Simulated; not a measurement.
# Electroresistance of Re/BeO/Ir, part 3 of 6

Both polarities of the barrier in Re/BeO/Ir, relaxed and compared. The lower electrode is Re hcp(0001), the upper one Ir fcc(111); the barrier is BeO wurtzite(0001) (whole bilayers). In the first transport cell, after relaxation, the nearest pair of electrode and barrier is Re–O at 2.18 Å, along the normal, at the lower face and Ir–Be at 2.51 Å, along the normal, at the upper one. All share a net of side 2.77 Å, which strains the lower electrode by +0.0 %, the upper one by +1.2 % and the barrier by +2.2 %, against typed lattice constants near PBE's. The first steps treat the bulk electrodes alone.

PBE DFT, plane waves, PAW files (the session's first sound run).

So far. Step 4 (Relaxation, box 41 Å, polarity O face on the lower …): The largest force component on a free atom ends at 0.0094 eV/Å. The work functions of the outer faces are 4.89 and 5.47 eV.

**5. T(E) of the junction, polarity O face on the lower electrode, gap between the electrodes 11.72 Å**

This step: PBE DFT, plane waves, PAW files; ballistic transmission by layer matching between semi-infinite leads.

System of this step: Re/BeO/Ir. The cell holds 27 atoms: 11 Re, 4 O, 4 Be and 8 Ir. Cell: a = 2.770 Å, b = 2.770 Å, c = 63.579 Å, α = 90.0°, β = 90.0°, γ = 120.0°. Regions: left electrode, 11 atoms (11 Re); barrier, 8 atoms (4 O and 4 Be); right electrode, 8 atoms (8 Ir). Vacuum lies along c.

The relaxed core is set between ideal electrode layers (this cell holds 8 atomic planes between the electrodes; where that differs from the relaxed slab, whole periods were copied in or cut out without a new relaxation), which the solver continues as semi-infinite leads. A wide energy window on a coarse mesh (18×18) shows where the Fermi level lies against the barrier's bands; the projected density of states shows how far the metals' states reach in.

The input, input.yaml:

```yaml
crystal:
  lattice:
    - [2.77, 0.0, 0.0]
    - [-1.385, 2.3988903685, 0.0]
    - [0.0, 0.0, 63.5785143052]
  atoms:
    - { symbol: Re, position: [0.0, 0.0, 0.1101000877] }
    - { symbol: Re, position: [0.33333333, 0.66666667, 0.1453875312] }
    - { symbol: Re, position: [0.0, 0.0, 0.1806749746] }
    - { symbol: Re, position: [0.33333333, 0.66666667, 0.2159624181] }
    - { symbol: Re, position: [0.0, 0.0, 0.2512498615] }
    - { symbol: Re, position: [0.33333333, 0.66666667, 0.286537305] }
    - { symbol: Re, position: [0.0, 0.0, 0.3218247485] }
    - { symbol: Re, position: [0.33333333, 0.66666667, 0.3571121919] }
    - { symbol: Re, position: [0.0, 0.0, 0.3923996354] }
    - { symbol: Re, position: [0.33333333, 0.66666667, 0.4276870789] }
    - { symbol: Re, position: [0.0, 0.0, 0.4612117573] }
    - { symbol: O, position: [0.0, 0.0, 0.4954817487] }
    - { symbol: Be, position: [0.33333333, 0.66666667, 0.5028591701] }
    - { symbol: O, position: [0.33333333, 0.66666667, 0.5294119873] }
    - { symbol: Be, position: [0.0, 0.0, 0.5373620782] }
    - { symbol: O, position: [0.0, 0.0, 0.5637620952] }
    - { symbol: Be, position: [0.33333333, 0.66666667, 0.5716981249] }
    - { symbol: O, position: [0.33333333, 0.66666667, 0.598177155] }
    - { symbol: Be, position: [0.0, 0.0, 0.606047417] }
    - { symbol: Ir, position: [0.0, 0.0, 0.6455859516] }
    - { symbol: Ir, position: [0.33333333, 0.66666667, 0.6801723227] }
    - { symbol: Ir, position: [0.66666667, 0.33333333, 0.715126921] }
    - { symbol: Ir, position: [0.0, 0.0, 0.7500815193] }
    - { symbol: Ir, position: [0.33333333, 0.66666667, 0.7850361175] }
    - { symbol: Ir, position: [0.66666667, 0.33333333, 0.8199907158] }
    - { symbol: Ir, position: [0.0, 0.0, 0.8549453141] }
    - { symbol: Ir, position: [0.33333333, 0.66666667, 0.8898999123] }
kpoints:
  mp_grid: { grid: [12, 12, 1] }
scf:
  occupations: { method: fermi_dirac, width: 0.1 }
  max_iter: 150
hamiltonian:
  xc: pbe
output:
  transmission:
    kmesh: [18, 18]
    e_range: [-2.5, 2.5]
    de: 0.1
    leads: [[4, 6], [23, 24]]
  dos: { projected: true, e_range: [-6, 5], de: 0.05 }
  write_potential: true
  write_density: true
  volumetric_format: npy
  elf: true
```

Launch:

```console
$ dft run input.yaml --threads 4 --pin off --max-ram 12288MiB --backend cpu --events-out ev --progress --plain --runs-dir out
```

Numbers of over 12 decimals in the logs are rounded to 6 here.

The log of the run:

```text
[...]
Crystal: 27 atoms, lattice volume = 422.475 Å³
Basis set: ecut = 420 eV, 8289 PW (Γ)
Bands: 200, of which v1, the nominal top of the filled ones, is band 167 counted from 1 (166 counted from 0)
Symmetry: 6 space group operations
[...]
k-points: 19 of 144 (time reversal used)
[...]
SCF iter   1: F=—  HF=-217683.084913 eV  |F-HF|=—  |Δ(HF+E_count)|=         —  Δρ=4.26e-2  dr2=2.42e3  ethr=1.77e-3  ⟨swp⟩=7.2  Hψ=15478  notcnv=0  defer=21
[...]
SCF iter  10: F=-217680.055704 eV  HF=-217680.055704 eV  |F-HF|=6.02e-8  |Δ(HF+E_count)|=   2.01e-8  Δρ=2.56e-6  dr2=7.58e-8  ethr=3.00e-11  ⟨swp⟩=10.7  Hψ=11876  notcnv=0
SCF 1 converged in 10 iterations: F = -217680.055704 eV  dr2 = 7.58e-8
[...]
transmission: 241 of 2405 steps passed
transmission: 481 of 2405 steps passed
[...]
transmission: 2405 of 2405 steps passed
WARN: The output density's exchange-correlation potential varies sharply where the density is thin. Do not read a vacuum level from v_tot or v_xc, or from such a field of the output density. On a cell that repeats whose density bears no net charge and no dipole along the vacuum's axis use v_es (v_loc + v_h of the components); under efield.dipole_correction with no amplitude use v_es + v_field, which holds any externa [...]
SCF converged after 10 iterations
Free energy (F): -217680.055704 eV
[...]
Internal energy: -217679.464253 eV  (E = F + TS)
E sigma→0 (E₀):  -217679.759978 eV
Entropy (-TS):   -0.591451 eV (-21.906 meV/atom)
Fermi energy:    16.106765 eV
[...]
--- Band table (eV; the first three rows and the last of 19) ---
  k-point 0: bands = [... 163 lower, 15.0373, 15.0782, 15.0782, 15.2307, 15.2307, 15.2392, 15.2392, 15.3356, ... 29 higher]
  k-point 1: bands = [... 163 lower, 15.0907, 15.1041, 15.1058, 15.1413, 15.2527, 15.2781, 15.2915, 15.3161, ... 29 higher]
  k-point 2: bands = [... 163 lower, 15.1740, 15.2306, 15.3028, 15.3072, 15.3533, 15.3963, 15.4506, 15.5545, ... 29 higher]
  k-point 18: bands = [... 163 lower, 16.0999, 16.1917, 16.3675, 16.3836, 16.4546, 16.6031, 16.6397, 16.6533, ... 29 higher]
--- Transmission ---
  basis      : 61 plane waves across, 65 finite elements along
  points     : 37, standing for a mesh of 18 x 18
  energies   : 51 from -2.500000 to 2.500000 eV about the Fermi level, 0.100000 eV apart; the leads are filled to 0.000000 eV, and channels, transmission and decay are at 0.000000 eV
  crystal 0  : Re2, at the sites [4, 6], period 4.4870 Å, over 22.44 Å; its Hamiltonian steps by up to 81.0 meV: too much for a lead, lay more layers or, if its atoms are ordered, name the step of that order
    offset         : up to 0.0000 Å between an atom of the period and one for which it stands
    channels       : 1.314815e0 a spin
    conductance    : none, the energies end too early or step too widely for 300 K: set another output.transmission.e_range or a lower de, or, where they end at an eighth of basis.ecutwfc, a higher one
    slowest decay  : 0.0112 /Å at (0.1111, 0.1111)
  crystal 1  : Ir1, at the sites [23, 24], period 2.2224 Å, over 15.56 Å; its Hamiltonian steps by up to 4.7 meV
[...]
channels       : 1.524691e0 a spin
[...]
slowest decay  : 0.0744 /Å at (0.3889, 0.2222)
  junction   : crystal 0 to crystal 1, 17.79 to 48.10 Å
    transmission   : 9.064776e-5 a spin
[...]
```

Wall time 2.9 min (4 threads of Arm Neoverse V1, shared host); peak memory 3 GiB.

The column dr2 measures how far the density is from self-consistency, as an energy; F and HF (Harris–Foulkes) agree once it is small.

This run has no spin polarisation although its electron count is odd.

This step gave:

- free energy: -217680.0557 eV
- Fermi energy: 16.11 eV
- level to which the leads are filled: 0 eV from the Fermi level
- transmission at the Fermi level (a spin, zone mean): 9.06e-5
- channels of the lower lead: 1.315
- channels of the upper lead: 1.525
- potential step in the lower lead: 81 meV
- potential step in the upper lead: 4.7 meV

One spin. The transmission, zone mean by energy, zero at the Fermi level:

| energy (eV) | transmission, zone mean |
| --- | --- |
| -2.50 | 8.4e-4 |
| -2.40 | 6.8e-4 |
| -2.20 | 0.00176 |
| -2.10 | 0.00137 |
| -2.00 | 0.00151 |
| -1.80 | 0.00151 |
| -1.70 | 0.00268 |
| -1.60 | 8.3e-4 |
| -1.40 | 0.00138 |
| -1.30 | 0.00112 |
| -1.10 | 5.0e-4 |
| -1.00 | 4.1e-4 |
| -0.90 | 5.0e-4 |
| -0.80 | 0.00240 |
| -0.70 | 4.5e-4 |
| -0.60 | 3.1e-4 |
| -0.50 | 1.9e-4 |
| -0.30 | 1.7e-4 |
| -0.20 | 9.8e-5 |
| -0.10 | 8.6e-5 |
| 0.00 | 9.1e-5 |
| 0.10 | 3.5e-5 |
| 0.20 | 2.0e-5 |
| 0.30 | 2.3e-5 |
| 0.50 | 4.6e-5 |
| 0.60 | 1.7e-5 |
| 0.70 | 3.5e-5 |
| 0.90 | 1.1e-5 |
| 1.00 | 1.6e-5 |
| 1.10 | 7.4e-6 |
| 1.30 | 1.0e-5 |
| 1.40 | 1.0e-5 |
| 1.60 | 6.7e-6 |
| 1.70 | 9.5e-6 |
| 1.80 | 1.3e-5 |
| 2.00 | 1.7e-5 |
| 2.10 | 2.1e-5 |
| 2.20 | 2.2e-5 |
| 2.40 | 2.2e-5 |
| 2.50 | 2.5e-5 |

One spin. The open channels, zone mean by energy, zero at the Fermi level:

| energy (eV) | lower lead | upper lead |
| --- | --- | --- |
| -2.50 | 0.769 | 1.48 |
| -2.40 | 0.917 | 1.51 |
| -2.20 | 1.57 | 1.53 |
| -2.10 | 1.50 | 1.48 |
| -2.00 | 1.44 | 1.59 |
| -1.80 | 1.34 | 1.75 |
| -1.70 | 1.31 | 1.75 |
| -1.60 | 1.34 | 1.81 |
| -1.40 | 1.44 | 1.73 |
| -1.30 | 1.40 | 1.72 |
| -1.10 | 1.40 | 1.60 |
| -1.00 | 1.36 | 1.5 |
| -0.90 | 1.40 | 1.5 |
| -0.70 | 1.67 | 1.54 |
| -0.60 | 1.60 | 1.53 |
| -0.50 | 1.44 | 1.66 |
| -0.30 | 1.42 | 1.45 |
| -0.20 | 1.41 | 1.45 |
| -0.10 | 1.30 | 1.49 |
| 0.00 | 1.31 | 1.52 |
| 0.10 | 1.28 | 1.71 |
| 0.20 | 1.37 | 1.78 |
| 0.30 | 1.36 | 1.78 |
| 0.50 | 1.19 | 1.91 |
| 0.60 | 1.30 | 2.02 |
| 0.70 | 1.32 | 2.10 |
| 0.90 | 1.30 | 1.82 |
| 1.00 | 1.24 | 1.36 |
| 1.10 | 1.19 | 1.18 |
| 1.30 | 1.10 | 0.898 |
| 1.40 | 1.02 | 0.843 |
| 1.60 | 1.15 | 0.806 |
| 1.70 | 1.13 | 0.806 |
| 1.80 | 1.11 | 0.722 |
| 2.00 | 1.11 | 0.759 |
| 2.10 | 1.11 | 0.741 |
| 2.20 | 1.24 | 0.741 |
| 2.40 | 1.28 | 0.796 |
| 2.50 | 1.45 | 0.778 |

Transmission over k1 and k2. At 0.0000 eV from the Fermi level; zeros and values more than six decades under the largest are shown at that floor.

log10 of the mean of each cell. Values, 12 rows by 16 columns:
```
-3.8 -3.3 -3.3 -5.3 -5.6 -5.6 -5.3 -3.2 -3.8 -3.4 -3.6 -5.0 -5.2 -5.0 -5.2 -3.5
-4.2 -3.5 -5.6 -5.9 -5.9 -5.8 -5.8 -5.8 -4.4 -3.5 -4.7 -4.8 -5.1 -5.6 -5.6 -4.8
-5.7 -5.6 -5.9 -6.2 -6.2 -5.3 -5.4 -5.4 -7.0 -6.1 -5.7 -5.6 -5.9 -5.2 -5.3 -5.2
-4.8 -5.6 -5.7 -5.6 -5.3 -4.7 -5.2 -5.5 -4.7 -5.2 -5.5 -5.7 -5.6 -4.8 -5.1 -5.0
-4.0 -3.5 -5.7 -5.7 -5.4 -5.9 -6.1 -5.7 -6.9 -6.1 -5.6 -5.4 -5.9 -5.3 -3.5 -3.4
-2.8 -3.4 -6.0 -6.5 -5.7 -4.8 -5.2 -6.9 -6.9 -6.1 -5.0 -4.8 -6.6 -6.0 -3.6 -3.7
-3.9 -3.4 -3.3 -5.5 -6.0 -5.2 -5.7 -5.7 -6.9 -5.9 -5.9 -5.5 -5.3 -5.9 -5.6 -3.2
-4.3 -3.8 -4.7 -4.9 -5.6 -5.6 -5.5 -5.2 -4.7 -6.1 -5.1 -4.8 -5.2 -5.6 -5.7 -5.3
-5.5 -5.0 -5.2 -5.0 -5.8 -5.6 -5.8 -6.0 -6.1 -5.2 -5.4 -5.3 -6.2 -6.0 -5.8 -5.6
-4.8 -4.9 -5.5 -5.7 -5.0 -4.8 -5.1 -5.5 -6.9 -6.0 -5.6 -5.7 -6.1 -6.6 -5.6 -5.2
-4.1 -3.8 -5.3 -5.2 -5.3 -5.2 -3.8 -3.2 -4.0 -3.5 -5.5 -5.6 -5.7 -5.4 -3.5 -3.1
-2.8 -3.7 -4.6 -4.9 -5.3 -4.8 -3.8 -3.8 -2.8 -3.4 -4.6 -5.0 -5.6 -4.9 -3.5 -3.7
```
Columns: k1 (b1) from -0.5 to 0.444; rows upwards: k2 (b2) from -0.5 to 0.444.

Open channels of the lower lead over k1 and k2. At 0.0000 eV from the Fermi level.

Values, 12 rows by 16 columns, each cell a mean:
```
2.41 3.00 2.33 1.00 1.00 1.00 1.00 2.19 3.00 2.85 1.89 1.00 1.00 1.00 1.00 2.19
1.07 1.67 1.44 1.00 1.00 1.00 1.00 1.00 1.67 1.52 1.00 1.00 1.00 1.00 1.00 1.00
1.00 1.00 1.00 1.00 1.00 1.89 1.56 1.63 1.00 1.00 1.00 1.00 1.00 1.00 1.00 1.00
1.00 1.00 1.00 1.30 2.04 1.89 0.37 0.89 1.15 2.19 1.44 1.00 1.00 1.00 1.00 1.00
1.67 1.52 1.00 1.30 1.30 0.33 0.78 0.70 0.63 0.26 0.78 1.74 1.00 1.00 1.52 2.85
3.00 2.85 1.89 1.00 1.37 1.00 0.93 0.11 0.63 0.41 1.00 1.37 1.00 1.00 2.56 3.00
2.41 2.85 1.89 1.00 1.00 2.11 0.59 0.59 0.33 0.48 0.67 0.89 1.63 1.11 1.00 2.19
1.07 1.52 1.00 1.00 1.00 1.22 1.33 1.93 0.93 0.33 0.44 1.26 2.00 1.33 1.00 1.00
1.00 1.00 1.00 1.00 1.00 1.00 1.00 1.00 1.15 1.96 1.33 1.93 1.00 1.00 1.00 1.00
1.00 1.00 1.00 1.00 1.00 1.00 1.00 1.00 1.00 1.07 1.33 1.19 1.00 1.00 1.00 1.00
1.67 1.52 1.00 1.00 1.00 1.00 1.52 2.85 2.85 1.52 1.00 1.00 1.00 1.00 2.56 3.00
3.00 2.56 1.00 1.00 1.00 1.00 1.52 2.85 3.00 2.56 1.00 1.00 1.00 1.00 1.52 2.85
```
Columns: k1 (b1) from -0.5 to 0.444; rows upwards: k2 (b2) from -0.5 to 0.444.

Open channels of the upper lead over k1 and k2. At 0.0000 eV from the Fermi level.

Values, 12 rows by 16 columns, each cell a mean:
```
1.67 1.52 1.44 1.89 1.15 1.00 1.78 1.70 1.67 1.52 1.00 0.85 0.85 1.00 0.74 0.96
1.07 1.81 2.33 2.19 1.44 1.00 1.26 2.22 1.74 2.19 1.44 0.85 0.85 0.56 0.59 0.96
1.00 1.15 1.67 1.81 2.00 2.00 2.00 2.00 2.00 1.93 1.44 1.00 1.00 1.00 0.74 0.96
1.00 1.00 1.00 1.44 2.00 2.00 2.00 2.00 2.00 1.93 1.44 1.00 1.00 1.00 0.74 0.96
1.37 1.81 2.00 1.63 2.00 2.00 2.00 2.00 2.00 2.00 2.00 1.70 1.70 2.22 1.30 1.30
1.96 1.67 1.78 2.00 2.00 2.00 2.00 2.00 2.00 2.00 2.00 2.00 2.00 2.22 1.30 1.89
1.67 1.52 1.56 2.37 1.81 1.89 2.00 2.00 2.00 2.00 2.00 2.00 2.00 1.78 2.44 1.48
1.00 1.00 1.11 1.33 1.15 1.22 1.85 2.00 2.00 2.00 2.00 2.00 2.00 1.33 1.26 1.33
1.00 0.85 0.56 1.00 1.00 1.00 1.26 1.93 2.00 2.00 2.00 2.00 2.00 1.56 1.33 1.04
1.00 1.00 0.78 0.63 1.00 1.00 1.78 2.59 2.00 1.85 1.33 1.33 1.70 2.00 2.52 1.78
1.30 0.85 0.56 1.00 0.63 0.78 1.00 1.30 1.44 2.26 1.67 1.00 1.37 2.33 1.37 1.30
1.96 1.52 1.00 1.00 1.00 1.00 1.00 1.89 1.96 1.59 1.22 1.00 1.00 1.22 1.07 1.89
```
Columns: k1 (b1) from -0.5 to 0.444; rows upwards: k2 (b2) from -0.5 to 0.444.

Projected DOS an atom over height of the atomic layer and energy from the Fermi level. Layers: Re Re Re Re Re Re Re Re Re Re Re O Be O Be O Be O Be Ir Ir Ir Ir Ir Ir Ir Ir; projections on atoms miss part of the total, and the computed bands can run out at the top of the range; a column is the mean of 2 neighbouring layers, the last of those left over.

Values in states/eV, 22 rows by 14 columns, each cell a mean:
```
0.16 0.19 0.20 0.21 0.21 0.11 0.00 0.00 0.00 0.08 0.11 0.11 0.11 0.10
0.39 0.59 0.65 0.66 0.80 0.41 0.00 0.00 0.01 0.21 0.15 0.11 0.15 0.13
0.91 1.27 1.19 1.16 1.19 0.57 0.00 0.00 0.01 0.10 0.17 0.19 0.18 0.14
0.95 0.98 0.99 1.04 0.95 0.47 0.00 0.00 0.01 0.17 0.18 0.16 0.18 0.24
0.95 0.93 0.86 0.83 0.87 0.43 0.00 0.00 0.01 0.16 0.31 0.28 0.29 0.24
0.89 0.64 0.68 0.66 0.64 0.39 0.00 0.00 0.01 0.13 0.21 0.21 0.21 0.24
0.91 0.55 0.55 0.56 0.49 0.34 0.00 0.00 0.01 0.19 0.28 0.27 0.26 0.36
0.80 0.55 0.57 0.61 0.47 0.36 0.00 0.00 0.00 0.33 0.66 0.70 0.63 0.67
0.83 0.62 0.58 0.57 0.53 0.38 0.00 0.00 0.01 0.54 1.53 1.48 1.60 1.26
0.80 0.68 0.69 0.68 0.63 0.37 0.00 0.00 0.01 0.57 1.08 1.09 1.14 1.45
1.03 0.90 0.90 0.88 0.90 0.59 0.00 0.00 0.02 0.63 0.97 0.90 1.00 1.42
1.27 1.30 1.37 1.38 1.34 0.90 0.01 0.00 0.03 0.83 1.11 1.04 0.99 1.51
1.61 1.29 1.24 1.23 1.27 1.01 0.01 0.00 0.03 0.67 1.02 1.01 1.00 1.38
1.43 1.28 1.32 1.32 1.27 0.59 0.01 0.01 0.05 0.75 1.09 1.15 1.07 1.52
1.24 1.21 1.17 1.18 1.08 0.50 0.01 0.01 0.04 0.80 0.89 0.97 0.86 1.46
0.60 0.57 0.59 0.61 0.73 0.30 0.04 0.02 0.05 1.07 1.09 1.04 1.12 2.20
1.12 1.17 1.20 1.14 1.18 0.71 0.46 0.30 0.16 0.98 1.87 1.88 1.87 1.94
1.06 1.11 1.03 1.06 0.97 0.94 0.87 0.66 0.40 0.51 1.31 1.43 1.33 1.00
0.75 0.84 0.87 0.85 0.74 1.07 0.99 1.11 0.80 0.50 1.27 1.31 1.30 1.02
0.99 0.77 0.78 0.83 0.96 1.23 0.55 0.66 0.79 0.49 1.06 1.09 1.08 0.93
0.91 1.01 1.02 0.99 0.99 0.98 0.55 0.60 0.79 0.47 0.93 0.92 0.90 0.73
0.69 0.87 0.89 0.87 0.93 0.74 0.41 0.35 0.45 0.56 1.22 1.05 1.27 1.12
```
Columns: height of the atomic layer (Å) from 8.12 to 56.6 (not evenly spaced); rows upwards: energy from the Fermi level (eV) from -6 to 5.

Valence density in the ca plane at fractional y = 1.000, with atoms of Re and O and Be and Ir within 0.2 Å of it. It is the smooth field of the valence electrons, not physical close to the nuclei.

Ten steps, logarithmic in the rise over the least value, from '0' (0.1 e/Å³) to '9' (8.8 e/Å³), each cell a mean:
```
86310111247886200110123589985322221122223589
64211222135664201222112468864334332234433468
32112332112332112332101245543345543345543345
11113443100111113442100123322356643356653223
22112442101221113442100234432346543345543234
54212332124553112332111357753334432234433357
86301221246875201221112579975333322223333579
97310100257996300100123689985322221122223589
```
Columns run along c (16.0 Å, from fractional 0.50 to 0.75 of the cell), rows up along a (2.8 Å). Atoms in or near the plane, at fractional coordinates: Be at (0.54, 0.00), O at (0.56, 0.00), Be at (0.61, 0.00), Ir at (0.65, 0.00), Ir at (0.75, 0.00).

Electrostatic potential energy in the ca plane at fractional y = 1.000, with atoms of Re and O and Be and Ir within 0.2 Å of it. With pseudopotentials it is smooth inside the atoms' cores, unlike the true potential.

Ten even steps from '0' (-45 eV) to '9' (18 eV), each cell a mean:
```
26999743585237999733689610027999999999999610
68999976898679999876899842258998899998899852
99999999999999999999999987789986689986689987
88999999999988999999999999999974579874579999
98999999999998999999999998899975579975579998
89999988899889999988999964468987789987789864
47999854686448999754799720037999999999999720
15999721474116999621589600016999999999999610
```
Columns run along c (16.0 Å, from fractional 0.50 to 0.75 of the cell; values clipped at the 3rd and 97th percentile), rows up along a (2.8 Å). Atoms in or near the plane, at fractional coordinates: Be at (0.54, 0.00), O at (0.56, 0.00), Be at (0.61, 0.00), Ir at (0.65, 0.00), Ir at (0.75, 0.00).

ELF in the ca plane at fractional y = 1.000, with atoms of Re and O and Be and Ir within 0.2 Å of it. It is the smooth field of the valence electrons, not physical close to the nuclei.

Ten even steps from '0' (0.00) to '9' (0.85), each cell a mean:
```
43443677853543453676853887971010006986972010
33343477634433344467632689951145313799951145
33334333334333334334321257621368721357621368
45324444443245323434441011112578730011112578
44334333333234324333331134311478730134311478
33343356434333344356521489841256522589841256
33443588743433453587742788961022105998961022
44543764753544442674853974872000008974872000
```
Columns run along c (16.0 Å, from fractional 0.35 to 0.60 of the cell), rows up along a (2.8 Å). Atoms in or near the plane, at fractional coordinates: Re at (0.39, 0.00), Re at (0.46, 0.00), O at (0.50, 0.00), Be at (0.54, 0.00), O at (0.56, 0.00).

At the Fermi level the transmission is 9.1e-5, as a zone mean for one spin on this coarse mesh. At the Fermi level the layers of this cell's barrier hold from 1.9e-4 to 0.044 states an eV and atom. In the worse lead the potential repeats within 81 meV, which the program flags as too much for a lead, so G carries that doubt.

[end of part 3 of 6]

[Logs are printed without paths, hosts, clocks, repeated set-up lines and the standing remarks that a program may print on its own settings, such as how far it seeks lower states.]

[Hosts, paths, dates, database ids (printed as entryN), source tags and the programs' standing remarks are cut or masked in the printed files.]
